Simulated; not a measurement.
## Core levels around Ti_Al in AlN (P6_3mc)

The cell holds 96 atoms: 47 Al, 48 N and 1 Ti. Cell: a = 10.844 Å, b = 10.844 Å, c = 10.036 Å, α = 90.0°, β = 90.0°, γ = 120.0°. It derives from AlN (space group P6_3mc). Nearest the centre at fractional (0.667, 0.667, 0.500): Ti77 at 0.12 Å, N92 at 1.97 Å, N84 at 2.01 Å, N83 at 2.02 Å, N82 at 2.03 Å, N80 at 3.06 Å, Al87 at 3.09 Å, Al86 at 3.09 Å.

| Item | Value |
| --- | --- |
| method | plane-wave PAW DFT, PBE; core-level binding energies by total-energy differences with a full core hole, atom by atom |
| program | unnamed code |
| settings | cutoff 420 eV, 1×1×1 k-mesh, smearing width 0.01 eV, host energy dense -462.127 eV/atom, host miss at planned k 0.00493224 eV/atom, planned k 1x1x1 Gamma-centred, labelled N_a: 8, Al_b: 15, Ti_c: 76, N_d: 91, N_e: 81, N_f: 79, Al_g: 86, PAW set soft 2, cell from the host's, relaxed in a run of its own |
| cost | 1 run, 4.3 min in all on 4 threads of Arm Neoverse V1, shared host (the runs of this entry) |
| notes | In doubt: the core-hole state may not be the lowest, which bears on core levels. The run is spin-polarised, with a total moment of 1.00 μB a cell (absolute 1.13). One k-point samples the zone, so gaps and level spacings can miss the band edges. The program’s warnings: stability check not made. What this leaves open: sampling at the zone centre alone can move energies of charged and open-shell states by tenths of an eV or more in cells of this size; PBE makes the gap too small and tends to spread out bound carriers. |
| shift of N 1s on N92, 2.0 Å from the centre | -0.24 eV |
| shift of N 1s on N80, 3.1 Å from the centre | +0.15 eV |
| shift of N 1s on N82, 2.0 Å from the centre | -0.15 eV |
| shift of Al 2p on Al87, 3.1 Å from the centre | -0.07 eV |

The largest shift is -0.24 eV, on N92: a lower binding energy, as for an atom that has gained charge or whose hole is screened by the defect's electrons. Total-energy differences hold the final-state screening. The far atom is only some ångströms off, so it stands for the bulk roughly; holes see their images.

[Hosts, paths, dates, database ids (printed as entryN), source tags and the programs' standing remarks are cut or masked in the printed files.]
